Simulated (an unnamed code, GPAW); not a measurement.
**Ballistic transport through tolane-4,4'-dithiol between two Pt chains, from relaxation to T(E)**

How well does tolane-4,4'-dithiol between two Pt chains conduct once its atoms have relaxed, and how much do cheaper levels lose?

Main program and level: GPAW 26.7.0 and the unnamed code; unnamed-code plane waves; relaxation of the junction with the lead ends held; PAW set soft_1, in the first sound run; inputs show where later runs differ.

### 1. The structure

The cell holds 40 atoms: 16 Pt, 2 S, 8 H and 14 C. Cell: a = 12.448 Å, b = 13.693 Å, c = 51.225 Å, α = 90.0°, β = 90.0°, γ = 90.0°. Regions: left lead, 8 atoms (8 Pt); channel, 24 atoms (2 S, 8 H and 14 C); right lead, 8 atoms (8 Pt). Vacuum lies along a and b. The structure is stacked along c, and the current runs across the ab planes.

### 2. Relaxation

Transmission follows bond lengths closely, so the atoms between the held lead ends are relaxed first, from a slightly shaken start that lets symmetry break.

input.yaml reads:

```yaml
crystal:
  lattice:
    - [12.4480327154, 0.0, 0.0]
    - [0.0, 13.6929575006, 0.0]
    - [0.0, 0.0, 51.2245627653]
  atoms:
    - { symbol: Pt, position: [0.5, 0.5, 0.0234262614] }
    - { symbol: Pt, position: [0.5, 0.5, 0.0702787843] }
    - { symbol: Pt, position: [0.5, 0.5, 0.1171313072] }
    - { symbol: Pt, position: [0.5, 0.5, 0.1639838301] }
    - { symbol: Pt, position: [0.5, 0.5, 0.210836353] }
    - { symbol: Pt, position: [0.5, 0.5, 0.2576888759] }
    - { symbol: Pt, position: [0.4972475354, 0.4976571827, 0.304097906] }
    - { symbol: Pt, position: [0.501852481, 0.4977259797, 0.3507930169] }
    - { symbol: S, position: [0.393354097, 0.3880953444, 0.3732346374] }
    - { symbol: H, position: [0.5931432207, 0.4147400429, 0.4025374328] }
    - { symbol: C, position: [0.4257266514, 0.3858776544, 0.4071455849] }
    - { symbol: C, position: [0.5266852321, 0.4036809394, 0.4161978557] }
    - { symbol: H, position: [0.2621139588, 0.35848889, 0.4203981894] }
    - { symbol: C, position: [0.3445933309, 0.371790744, 0.4259829522] }
    - { symbol: C, position: [0.5518077942, 0.4030239917, 0.4428463549] }
    - { symbol: H, position: [0.6388063692, 0.4158485568, 0.4491486005] }
    - { symbol: C, position: [0.3668350261, 0.3739306262, 0.4520090732] }
    - { symbol: C, position: [0.4655835852, 0.388067385, 0.4618245883] }
    - { symbol: H, position: [0.3002509497, 0.3615174914, 0.4668503587] }
    - { symbol: C, position: [0.4965522867, 0.3881715154, 0.4883310568] }
    - { symbol: C, position: [0.5187011293, 0.3918382812, 0.5100177995] }
    - { symbol: C, position: [0.5416173241, 0.3956089007, 0.5386361232] }
    - { symbol: H, position: [0.5786436283, 0.2354817144, 0.540518078] }
    - { symbol: H, position: [0.5068601867, 0.5439873031, 0.5438815411] }
    - { symbol: C, position: [0.5712962904, 0.3067365603, 0.5518734995] }
    - { symbol: C, position: [0.5254236365, 0.4787577103, 0.5520316197] }
    - { symbol: C, position: [0.5922513566, 0.3061812261, 0.5774069661] }
    - { symbol: C, position: [0.5542302661, 0.4759164105, 0.5794032527] }
    - { symbol: H, position: [0.619949043, 0.236668155, 0.5876414939] }
    - { symbol: H, position: [0.544269264, 0.5479053606, 0.5893180133] }
    - { symbol: C, position: [0.5824728438, 0.3891645124, 0.592459013] }
    - { symbol: S, position: [0.6130460635, 0.3918533785, 0.6263844612] }
    - { symbol: Pt, position: [0.5021631854, 0.5012312632, 0.6484655375] }
    - { symbol: Pt, position: [0.5034921579, 0.5018926902, 0.6953617192] }
    - { symbol: Pt, position: [0.5, 0.5, 0.7423111241] }
    - { symbol: Pt, position: [0.5, 0.5, 0.789163647] }
    - { symbol: Pt, position: [0.5, 0.5, 0.8360161699] }
    - { symbol: Pt, position: [0.5, 0.5, 0.8828686928] }
    - { symbol: Pt, position: [0.5, 0.5, 0.9297212157] }
    - { symbol: Pt, position: [0.5, 0.5, 0.9765737386] }
kpoints:
  mp_grid: { grid: [1, 1, 2] }
hamiltonian:
  xc: pbe
  pseudopotentials: { kind: paw, paw: { folder: soft_1 } }
scf:
  occupations: { method: fermi_dirac, width: 0.1 }
relax:
  f_tol: 0.03
  max_steps: 80
  constraints: [{ sites: [0, 1, 2, 3, 4, 5, 34, 35, 36, 37, 38, 39] }]
```

Launch:

```
$ dft run input.yaml --threads 4 --pin off --max-ram 8192MiB --backend cpu --events-out ev --progress --plain --runs-dir out
```

Numbers of over 12 decimals in the logs are rounded to 6 here.

Output:

```text
projector tables: rebuilt, as memory chose (as under --projector-tables rebuilt)
Engine: dft, x86_64-unknown-linux-gnu
Pseudopotentials: kind: paw
Pseudopotential: Pt, paw, valence charge 18, recommended cutoff 420 eV (normal), soft_1/Pt.paw
Pseudopotential: S, paw, valence charge 6, recommended cutoff 420 eV (normal), soft_1/S.paw
Pseudopotential: H, paw, valence charge 1, recommended cutoff 420 eV (normal), soft_1/H.paw
Pseudopotential: C, paw, valence charge 4, recommended cutoff 420 eV (normal), soft_1/C.paw
Functional definition: PBE
  parameter kappa = 0.804
  parameter beta = 0.066725
  exchange = pbe_x(kappa = kappa, mu = beta*pi^2/3)
  correlation = pbe_c(beta = beta)
Crystal: 40 atoms, lattice volume = 8731.246 Å³
Basis set: ecut = 420 eV, 170603 PW (Γ), exchange–correlation on 180×192×720 points (8 copies of the dense FFT grid, shifted against one another)
Bands: 222, of which v1, the nominal top of the filled ones, is band 182 counted from 1 (181 counted from 0)
Symmetry: 1 space group operations
Space group: P1 (ITA 1), of the structure as read, at distance tolerance 2.1e-4 Å
k-points: 2
Non-local potential: Pt, projectors of the file, l = 0: 3, l = 1: 2, l = 2: 2, l = 3: 1
Non-local potential: S, projectors of the file, l = 0: 2, l = 1: 2, l = 2: 1
Non-local potential: H, projectors of the file, l = 0: 2, l = 1: 1
Non-local potential: C, projectors of the file, l = 0: 2, l = 1: 2, l = 2: 1
PAW form: soft (Blöchl's): semilocal exchange-correlation on the pseudo side does not see the compensation charge
PAW one-centre angular grid: Pt, 590 points (default); XC on 64 Gauss nodes
PAW one-centre angular grid: S, 110 points (default); XC on 64 Gauss nodes
PAW one-centre angular grid: H, 110 points (default); XC on 64 Gauss nodes
PAW one-centre angular grid: C, 110 points (default); XC on 64 Gauss nodes
Initial density: superposition of atomic densities (neutral atoms: chi_scale 0, normalization atom)
Initial wavefunctions: pseudopotential atomic-orbital guess
Functional: x = pbe(κ = 0.804, μ = 0.219515), c = pbe(β = 0.066725)
iter 1 solved again at ethr=6.81e-2 eV; its pass at ethr=1.00e-1 eV (dr2=2.48e2 eV) is discarded
SCF iter   1: F=—  HF=-205818.405883 eV  |F-HF|=—  |Δ(HF+E_count)|=         —  Δρ=3.07e-2  dr2=2.49e2  ethr=6.81e-2  ⟨swp⟩=3.5  Hψ=2161  notcnv=0
preconditioner: auto → LDOS  [metal: Δε(μ)=0.082 eV  Ē_g=5.979 eV  σ=0.100 eV  W_gap=0.19  n_scr=614 (ndim 8)  ℏωp=5.9 eV  f_vac=0.849  D(μ)=36.29/eV (n_scr^D=94)  β→1.0]
iter 2 solved again at ethr=6.30e-3 eV; its pass at ethr=6.81e-2 eV (dr2=2.29e1 eV) is discarded
SCF iter   2: F=—  HF=-205796.386336 eV  |F-HF|=—  |Δ(HF+E_count)|=    2.20e1  Δρ=1.26e-2  dr2=2.31e1  ethr=6.30e-3  ⟨swp⟩=10.0  Hψ=2072  notcnv=0  defer=4
SCF iter   3: F=—  HF=-205795.112118 eV  |F-HF|=—  |Δ(HF+E_count)|=    1.27e0  Δρ=5.64e-3  dr2=4.22e0  ethr=6.30e-3  ⟨swp⟩=12.5  Hψ=1287  notcnv=0  defer=1
SCF iter   4: F=—  HF=-205794.411273 eV  |F-HF|=—  |Δ(HF+E_count)|=   7.01e-1  Δρ=1.81e-3  dr2=8.71e-1  ethr=1.16e-3  ⟨swp⟩=6.5  Hψ=1234  notcnv=0  defer=13
SCF iter   5: F=—  HF=-205794.327834 eV  |F-HF|=—  |Δ(HF+E_count)|=   8.34e-2  Δρ=7.51e-4  dr2=1.27e-1  ethr=2.39e-4  ⟨swp⟩=7.0  Hψ=1033  notcnv=0  defer=6
SCF iter   6: F=—  HF=-205794.318641 eV  |F-HF|=—  |Δ(HF+E_count)|=   9.19e-3  Δρ=3.86e-4  dr2=3.67e-2  ethr=3.49e-5  ⟨swp⟩=6.0  Hψ=920  notcnv=0  defer=6
SCF iter   7: F=—  HF=-205794.317442 eV  |F-HF|=—  |Δ(HF+E_count)|=   1.20e-3  Δρ=2.11e-4  dr2=1.56e-2  ethr=1.01e-5  ⟨swp⟩=4.0  Hψ=849  notcnv=0  defer=4
SCF iter   8: F=—  HF=-205794.318039 eV  |F-HF|=—  |Δ(HF+E_count)|=   5.97e-4  Δρ=7.34e-5  dr2=9.99e-4  ethr=4.28e-6  ⟨swp⟩=3.5  Hψ=846  notcnv=0  defer=4
SCF iter   9: F=—  HF=-205794.318252 eV  |F-HF|=—  |Δ(HF+E_count)|=   2.13e-4  Δρ=2.61e-5  dr2=1.19e-4  ethr=2.74e-7  ⟨swp⟩=6.0  Hψ=1048  notcnv=0  defer=2
SCF iter  10: F=—  HF=-205794.318354 eV  |F-HF|=—  |Δ(HF+E_count)|=   1.03e-4  Δρ=1.25e-5  dr2=3.22e-5  ethr=3.28e-8  ⟨swp⟩=3.0  Hψ=953  notcnv=0
SCF iter  11: F=-205794.318393 eV  HF=-205794.318389 eV  |F-HF|=3.95e-6  |Δ(HF+E_count)|=   3.44e-5  Δρ=5.85e-6  dr2=6.99e-6  ethr=8.85e-9  ⟨swp⟩=3.0  Hψ=838  notcnv=0
SCF 1 converged in 11 iterations: F = -205794.318393 eV  dr2 = 6.99e-6
  Residual-converged pass: ⟨swp⟩=3.0  Hψ=902  notcnv=0  max |occ|·‖R‖ = 7.9e-5 eV (tolerance 1.0e-4 eV)  dr2=6.81e-6  dr2_onsite=1.52e-7  max |Δocc| = 1.2e-9
  greatest PAW one-centre occupation: 1.000 electrons in one spin orbital (limit 2), on the Pt atom at site 6 (counted from 0), in its partial waves of l = 0
relax step   1: F+E_penalty+E_count = -205794.31839271 eV  Δ(F+E_penalty+E_count) = +0.000e0 eV  max|allowed force component| = 1.024e1 eV/Å  Δτ_max = 0.0000 Å  (11 SCF iters, dr2 threshold 2.25e-5 eV, accepted)
Initial density: handed on by an earlier stage of this run
Initial wavefunctions: those handed on with the density
iter 1 solved again at ethr=1.18e-3 eV; its pass at ethr=1.00e-1 eV (dr2=4.30e0 eV) is discarded
SCF iter   1: F=—  HF=-205796.335281 eV  |F-HF|=—  |Δ(HF+E_count)|=         —  Δρ=6.52e-3  dr2=4.63e0  ethr=1.18e-3  ⟨swp⟩=6.5  Hψ=1907  notcnv=0  defer=6
preconditioner: auto → LDOS  [metal: Δε(μ)=0.055 eV  Ē_g=6.448 eV  σ=0.100 eV  W_gap=0.14  n_scr=614 (ndim 8)  ℏωp=6.1 eV  f_vac=0.862  D(μ)=33.01/eV (n_scr^D=84)  β→1.0]
SCF iter   2: F=—  HF=-205796.028661 eV  |F-HF|=—  |Δ(HF+E_count)|=   3.07e-1  Δρ=2.49e-3  dr2=9.45e-1  ethr=1.18e-3  ⟨swp⟩=8.0  Hψ=1128  notcnv=0  defer=4
SCF iter   3: F=—  HF=-205795.817411 eV  |F-HF|=—  |Δ(HF+E_count)|=   2.11e-1  Δρ=9.85e-4  dr2=1.57e-1  ethr=2.60e-4  ⟨swp⟩=8.5  Hψ=1221  notcnv=0  defer=1
iter 4 solved again at ethr=2.38e-6 eV; its pass at ethr=4.32e-5 eV (dr2=8.67e-3 eV) is discarded
SCF iter   4: F=—  HF=-205795.783181 eV  |F-HF|=—  |Δ(HF+E_count)|=   3.42e-2  Δρ=2.34e-4  dr2=8.88e-3  ethr=2.38e-6  ⟨swp⟩=3.0  Hψ=1854  notcnv=0
SCF iter   5: F=—  HF=-205795.782511 eV  |F-HF|=—  |Δ(HF+E_count)|=   6.70e-4  Δρ=6.63e-5  dr2=1.11e-3  ethr=2.38e-6  ⟨swp⟩=3.0  Hψ=936  notcnv=0
SCF iter   6: F=—  HF=-205795.783018 eV  |F-HF|=—  |Δ(HF+E_count)|=   5.06e-4  Δρ=3.28e-5  dr2=2.60e-4  ethr=3.05e-7  ⟨swp⟩=5.0  Hψ=858  notcnv=0  defer=1
SCF iter   7: F=—  HF=-205795.783148 eV  |F-HF|=—  |Δ(HF+E_count)|=   1.31e-4  Δρ=1.59e-5  dr2=6.48e-5  ethr=7.15e-8  ⟨swp⟩=3.5  Hψ=865  notcnv=0
SCF iter   8: F=-205795.783164 eV  HF=-205795.783163 eV  |F-HF|=1.66e-6  |Δ(HF+E_count)|=   1.46e-5  Δρ=8.31e-6  dr2=1.45e-5  ethr=1.78e-8  ⟨swp⟩=3.0  Hψ=866  notcnv=0
SCF 2 converged in 8 iterations: F = -205795.783164 eV  dr2 = 1.45e-5
[...]
relax step  35: F+E_penalty+E_count = -205797.09123470 eV  Δ(F+E_penalty+E_count) = -2.114e-3 eV  max|allowed force component| = 3.528e-2 eV/Å  Δτ_max = 0.1151 Å  (10 SCF iters, accepted)
relax step  36: F+E_penalty+E_count = -205797.09315230 eV  Δ(F+E_penalty+E_count) = -1.918e-3 eV  max|allowed force component| = 4.956e-2 eV/Å  Δτ_max = 0.1879 Å  (11 SCF iters, accepted)
relax step  37: F+E_penalty+E_count = -205797.09377547 eV  Δ(F+E_penalty+E_count) = -6.232e-4 eV  max|allowed force component| = 4.256e-2 eV/Å  Δτ_max = 0.0816 Å  (8 SCF iters, dr2 threshold 1.59e-6 eV, accepted)
relax step  38: F+E_penalty+E_count = -205797.09438796 eV  Δ(F+E_penalty+E_count) = -6.125e-4 eV  max|allowed force component| = 1.683e-2 eV/Å  Δτ_max = 0.0441 Å  (8 SCF iters, dr2 threshold 1.34e-6 eV, accepted)
iter 1 solved again at ethr=5.93e-11 eV; its pass at ethr=1.00e-1 eV (dr2=2.16e-7 eV) is discarded
SCF iter   1: F=—  HF=-205797.094392 eV  |F-HF|=—  |Δ(HF+E_count)|=         —  Δρ=1.21e-6  dr2=2.17e-7  ethr=5.93e-11  ⟨swp⟩=3.0  Hψ=1451  notcnv=0
preconditioner: auto → LDOS  [metal: Δε(μ)=0.057 eV  Ē_g=6.513 eV  σ=0.100 eV  W_gap=0.14  n_scr=614 (ndim 8)  ℏωp=6.1 eV  f_vac=0.861  D(μ)=32.47/eV (n_scr^D=84)  β→1.0]
SCF iter   2: F=—  HF=-205797.094388 eV  |F-HF|=—  |Δ(HF+E_count)|=   3.78e-6  Δρ=1.05e-6  dr2=1.87e-7  ethr=5.93e-11  ⟨swp⟩=4.5  Hψ=1137  notcnv=0  defer=1
SCF iter   3: F=-205797.094388 eV  HF=-205797.094388 eV  |F-HF|=1.41e-7  |Δ(HF+E_count)|=   7.50e-8  Δρ=4.49e-7  dr2=3.71e-8  ethr=5.13e-11  ⟨swp⟩=3.0  Hψ=1014  notcnv=0
SCF 39 converged in 3 iterations: F = -205797.094388 eV  dr2 = 3.71e-8
  Residual-converged pass: ⟨swp⟩=3.0  Hψ=789  notcnv=0  max |occ|·‖R‖ = 6.3e-6 eV (tolerance 6.7e-6 eV)  dr2=3.73e-8  dr2_onsite=7.75e-10  max |Δocc| = 4.5e-12
relax step  39: F+E_penalty+E_count = -205797.09438808 eV  Δ(F+E_penalty+E_count) = -1.232e-7 eV  max|allowed force component| = 1.690e-2 eV/Å  Δτ_max = 0.0000 Å  (3 SCF iters, accepted)
SCF converged after 3 iterations
Free energy (F): -205797.094388 eV
Harris-Foulkes:  -205797.094388 eV  (|F-HF|=1.41e-7)
Internal energy: -205796.001325 eV  (E = F + TS)
E sigma→0 (E₀):  -205796.547857 eV
Entropy (-TS):   -1.093063 eV (-27.327 meV/atom)
Fermi energy:    -4.664523 eV
--- Per-component energies (eV) ---
  E_band       = -10653.122287
  E_kinetic    = 11071.838938
  E_local      = -134890.269558  (includes V_loc(G=0)·N_el)
  E_nonlocal   = 3687.691007
  E_hartree    = 60031.790017
  E_xc         = -4567.504477
  E_vxc        = -5326.963272  (∫ρ·V_xc dr)
  E_paw        = -154384.059057  (= ΣΔE_a)
  E_vpaw       = -5259.006515  (= ΣTr[D̂ρ^β])
  E_aug_tail   = 0.009295  (compensation charges beyond the density's cutoff)
  E_ewald      = 13254.502509
  E_smearing   = -1.093063  (= −TS)
  E_closure    = -0.000000  (closes the sum)
  Σ components = -205797.094388   (vs F -205797.094388, Δ=0.00e0)
--- Forces (eV/Å), atoms counted from 1 ---
  atom   1  Pt     0.04728711     0.00669427    -0.00726091
  atom   2  Pt     0.08267110    -0.01921422    -0.01604366
  atom   3  Pt    -0.01748912    -0.00172719     0.01413110
  atom   4  Pt    -0.07963223    -0.02061354     0.06470845
  atom   5  Pt    -0.20330859    -0.00585158    -0.04658736
  atom   6  Pt     0.24534594     0.01610988    -0.26913999
  atom   7  Pt     0.01151340     0.00241631    -0.00004700
  atom   8  Pt    -0.00523901     0.00154335    -0.01155652
  atom   9  S     -0.00029570     0.00168189    -0.00511106
  atom  10  H      0.00203950    -0.00111883    -0.00029520
  atom  11  C      0.00720738    -0.00688619     0.00347490
  atom  12  C      0.00472580    -0.00142494     0.00317885
  atom  13  H     -0.00306495     0.00207360    -0.00291197
  atom  14  C     -0.00344316     0.00348097     0.01241464
  atom  15  C      0.00233758    -0.00131390    -0.00648423
  atom  16  H      0.00267012    -0.00189136    -0.00016260
  atom  17  C     -0.00839864     0.00604528    -0.00318234
  atom  18  C      0.00280479    -0.00771179     0.00063886
  atom  19  H     -0.00124941    -0.00038022     0.00272332
  atom  20  C     -0.00146601     0.00675690    -0.01143286
  atom  21  C      0.00338867     0.00407969     0.01689852
  atom  22  C     -0.01233805     0.00184184    -0.00557041
  atom  23  H      0.00194265    -0.00117127    -0.00323177
  atom  24  H     -0.00171176    -0.00085908    -0.00106067
  atom  25  C      0.01272412    -0.00391703     0.00611934
  atom  26  C      0.00176405    -0.00153158     0.01174951
  atom  27  C     -0.00051523    -0.00121875    -0.01287742
  atom  28  C     -0.01040098     0.00124409    -0.00751873
  atom  29  H      0.00597554    -0.00031323     0.00344420
  atom  30  H     -0.00049854     0.00036476    -0.00015610
  atom  31  C      0.00097436    -0.00164774    -0.00673761
  atom  32  S     -0.00424636     0.00169327     0.00656547
  atom  33  Pt     0.00362659    -0.00130872     0.01187552
  atom  34  Pt    -0.00597208     0.00545301     0.00287723
  atom  35  Pt    -0.20735678     0.13900695     0.26915756
  atom  36  Pt     0.17315683    -0.10535300     0.04110800
  atom  37  Pt     0.05908143    -0.05789651    -0.06376368
  atom  38  Pt     0.01427669    -0.01081202    -0.01334232
  atom  39  Pt    -0.08123463     0.02460025     0.01652604
  atom  40  Pt    -0.03763348     0.02919642     0.00687108
  max |Σ_I F_I| component: 1.20e-4 eV/Å
--- Relaxed structure (39 steps of the walk, 39 accepted, 0 SCFs on fresh bases) ---
  F+E_penalty+E_count = -205797.09438808 eV   max|allowed force component| = 1.690e-2 eV/Å
  atoms:
    - { symbol: Pt, position: [0.5, 0.500000, 0.023426] }
    - { symbol: Pt, position: [0.5, 0.500000, 0.070279] }
    - { symbol: Pt, position: [0.5, 0.500000, 0.117131] }
    - { symbol: Pt, position: [0.5, 0.500000, 0.163984] }
    - { symbol: Pt, position: [0.5, 0.500000, 0.210836] }
    - { symbol: Pt, position: [0.5, 0.500000, 0.257689] }
    - { symbol: Pt, position: [0.391964, 0.487183, 0.295988] }
    - { symbol: Pt, position: [0.437963, 0.508150, 0.341446] }
    - { symbol: S, position: [0.341258, 0.520109, 0.376498] }
    - { symbol: H, position: [0.560361, 0.467092, 0.399945] }
    - { symbol: C, position: [0.393411, 0.501223, 0.407959] }
    - { symbol: C, position: [0.500189, 0.478016, 0.415122] }
    - { symbol: H, position: [0.233967, 0.531430, 0.423026] }
    - { symbol: C, position: [0.316771, 0.514131, 0.428211] }
    - { symbol: C, position: [0.528682, 0.469280, 0.441195] }
    - { symbol: H, position: [0.611358, 0.451502, 0.446325] }
    - { symbol: C, position: [0.345396, 0.506024, 0.454186] }
    - { symbol: C, position: [0.452563, 0.483556, 0.461589] }
    - { symbol: H, position: [0.285162, 0.516902, 0.469340] }
    - { symbol: C, position: [0.480576, 0.476248, 0.488228] }
    - { symbol: C, position: [0.501360, 0.471422, 0.511704] }
    - { symbol: C, position: [0.529877, 0.465541, 0.538341] }
    - { symbol: H, position: [0.693294, 0.418789, 0.530539] }
    - { symbol: H, position: [0.374667, 0.509633, 0.553657] }
    - { symbol: C, position: [0.635272, 0.436888, 0.545709] }
    - { symbol: C, position: [0.456206, 0.487829, 0.558754] }
    - { symbol: C, position: [0.664860, 0.431534, 0.571670] }
    - { symbol: C, position: [0.486032, 0.483072, 0.584817] }
    - { symbol: H, position: [0.746232, 0.409252, 0.576830] }
    - { symbol: H, position: [0.427994, 0.501035, 0.600009] }
    - { symbol: C, position: [0.591516, 0.455302, 0.591943] }
    - { symbol: S, position: [0.647891, 0.449495, 0.623345] }
    - { symbol: Pt, position: [0.557725, 0.482149, 0.658480] }
    - { symbol: Pt, position: [0.585845, 0.440851, 0.703809] }
    - { symbol: Pt, position: [0.5, 0.500000, 0.742311] }
    - { symbol: Pt, position: [0.5, 0.500000, 0.789164] }
    - { symbol: Pt, position: [0.5, 0.500000, 0.836016] }
    - { symbol: Pt, position: [0.5, 0.500000, 0.882869] }
    - { symbol: Pt, position: [0.5, 0.500000, 0.929721] }
    - { symbol: Pt, position: [0.5, 0.500000, 0.976574] }
```

Elapsed: 41 min, on 4 threads of Intel Xeon Platinum 8375C at 2.90GHz (Ice Lake), shared host; peak memory 7.6 GiB; 2.6 h of CPU time.

Relaxation path (22 of 39):

| step | energy less that of the first step (eV) | largest force component (eV/Å) |
| --- | --- | --- |
| 1 | 0.0000 | 10.2433 |
| 3 | -1.7723 | 0.7786 |
| 5 | -2.1100 | 0.2617 |
| 6 | -2.2526 | 0.2245 |
| 8 | -2.4722 | 0.1648 |
| 10 | -2.5676 | 0.1906 |
| 12 | -2.5991 | 0.0772 |
| 14 | -2.6167 | 0.1302 |
| 15 | -2.6229 | 0.0955 |
| 17 | -2.6331 | 0.1187 |
| 19 | -2.6489 | 0.1156 |
| 21 | -2.6705 | 0.1475 |
| 23 | -2.7049 | 0.1445 |
| 25 | -2.7329 | 0.1334 |
| 26 | -2.7450 | 0.0497 |
| 28 | -2.7556 | 0.0827 |
| 30 | -2.7618 | 0.0826 |
| 32 | -2.7672 | 0.0845 |
| 34 | -2.7707 | 0.0438 |
| 35 | -2.7728 | 0.0353 |
| 37 | -2.7754 | 0.0426 |
| 39 | -2.7760 | 0.0169 |

The atoms that moved most (Å):

| atom | dx | dy | dz | length |
| --- | --- | --- | --- | --- |
| H23 | 1.427 | 2.510 | -0.511 | 2.932 |
| H29 | 1.572 | 2.363 | -0.554 | 2.892 |
| H13 | -0.350 | 2.368 | 0.135 | 2.398 |
| H19 | -0.188 | 2.128 | 0.128 | 2.140 |
| C14 | -0.346 | 1.949 | 0.114 | 1.983 |
| C25 | 0.796 | 1.782 | -0.316 | 1.977 |
| C27 | 0.904 | 1.716 | -0.294 | 1.962 |
| S9 | -0.648 | 1.808 | 0.167 | 1.928 |

This step gave:

| Property | Result |
| --- | --- |
| free energy | -205797.0944 eV |
| smearing term TS | 1.093 eV |
| symmetry operations | 1 |

The relaxation lowered the energy of the cell by 2.78 eV.

(Part 1 of 4 ends here.)

[Logs are printed without paths, hosts, clocks, repeated set-up lines and the standing remarks that a program may print on its own settings, such as how far it seeks lower states.]

[Hosts, paths, dates, database ids (printed as entryN), source tags and the programs' standing remarks are cut or masked in the printed files.]
